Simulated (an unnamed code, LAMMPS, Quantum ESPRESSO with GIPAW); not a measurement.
# Separating shift and quadrupolar coupling in 17O MQMAS of a model borate glass

The model is a borate glass of 37 atoms, B14MgO22, relaxed by DFT; shifts by GIPAW (PBE, against liquid water), field gradients by PAW. The triple-quantum MAS spectrum is simulated at 14.1 T (81.4 MHz, spin 5/2), sheared, with both axes in ppm so that δ_F1 = δ_iso − (10/17) δ_QIS and the centre of gravity δ_F2 = δ_iso + δ_QIS.

```tsv
ridge	atoms	δ_F1 (ppm)	δ_F2 (ppm)
1	1	137.10	76.12
2	1	126.21	18.18
3	1	122.35	44.81
4	1	120.55	36.67
5	1	118.47	66.11
6	1	114.90	50.80
7	1	114.78	72.47
8	1	114.73	60.41
9	1	114.25	68.35
10	1	114.19	35.62
11	1	113.95	41.76
12	1	113.56	26.36
13	1	113.21	33.73
14	1	111.29	49.91
15	1	109.81	22.01
16	1	106.20	46.42
17	1	105.44	39.33
18	1	104.73	47.78
19	1	104.59	46.69
20	1	102.13	74.26
21	1	99.71	42.95
22	1	99.37	25.91
```

**Question.** Find δ_iso and P_Q for each ridge.

δ_iso = (17 δ_F1 + 10 δ_F2) / 27 and δ_QIS = (17/27)(δ_F2 − δ_F1) = −6000 (P_Q/ν0)² ppm, with P_Q = |C_Q| (1 + η²/3)^½.

```tsv
ridge	δ_iso (ppm)	P_Q (MHz)	surroundings in the model	mean bond (Å)	bridge angle (°)
1	114.5	6.51	bridging B-O-B	1.379	136
2	86.2	8.67	bridging B-O-B	1.372	124
3	93.6	7.34	bridging B-O-B	1.373	138
4	89.5	7.64	bridging B-O-B	1.369	141
5	99.1	6.04	bridging B-O-B	1.372	128
6	91.2	6.68	bridging B-O-B	1.365	136
7	99.1	5.43	bridging B-O-B	1.420	123
8	94.6	6.15	bridging B-O-B	1.367	128
9	97.3	5.65	bridging B-O-B	1.391	124
10	85.1	7.39	bridging B-O-B	1.428	110
11	87.2	7.09	bridging B-O-B	1.380	118
12	81.3	7.79	bridging B-O-B	1.361	148
13	83.8	7.44	bridging B-O-B	1.363	147
14	88.6	6.53	bridging B-O-B	1.393	132
15	77.3	7.82	bridging B-O-B	1.397	148
16	84.1	6.45	bridging B-O-B	1.375	131
17	81.0	6.78	bridging B-O-B	1.385	138
18	83.6	6.29	bridging B-O-B	1.454	128
19	83.1	6.35	bridging B-O-B	1.406	138
20	91.8	4.40	non-bridging B-O	1.306	-
21	78.7	6.28	bridging B-O-B	1.444	137
22	72.2	7.15	bridging B-O-B	1.374	144
```

The last columns come from the model and can't be read from the spectrum alone. Sites with P_Q over about 8 MHz are hard to excite and would be weak in a measured spectrum. By surroundings the 17O shifts are non-bridging B-O: 91.8; bridging B-O-B: 72.2 to 114.5 ppm. The shares of structural units belong to this one small cell, cooled at 20 K/ps, and are not those of a real glass. In tests on four oxide crystals this set-up gave field gradients 4 to 9 % above those of a second PAW code at oxygen, and 6 % below at Al in corundum. The k mesh (2×2×2, shifted) is coarse and was not converged for this cell. The reference line of 17O has a scatter of 5.0 ppm.

Measured cost of this study's runs, whether or not they are used above (PBE, MgB14O22, 37 atoms, k-mesh 2×2×2), on shared hosts:

| program | run | cutoff | hardware | wall time |
| --- | --- | --- | --- | --- |
| unnamed code | SCF and fields at the nuclei | 420 eV | 8 threads of Arm Neoverse V1 | 7.6 s |

Each time is that of one step. Some steps read the files of earlier runs, which need not all be listed here.

[Logs are printed without paths, hosts, clocks, repeated set-up lines and the standing remarks that a program may print on its own settings, such as how far it seeks lower states.]

[Hosts, paths, dates, database ids (printed as entryN), source tags and the programs' standing remarks are cut or masked in the printed files.]

[Where a shifted k mesh is named, it is that of the shielding runs; field gradients and relaxations by the unnamed code can have run on the unshifted mesh.]

[This study's Quantum ESPRESSO runs used a patched development version (8.0dev).]
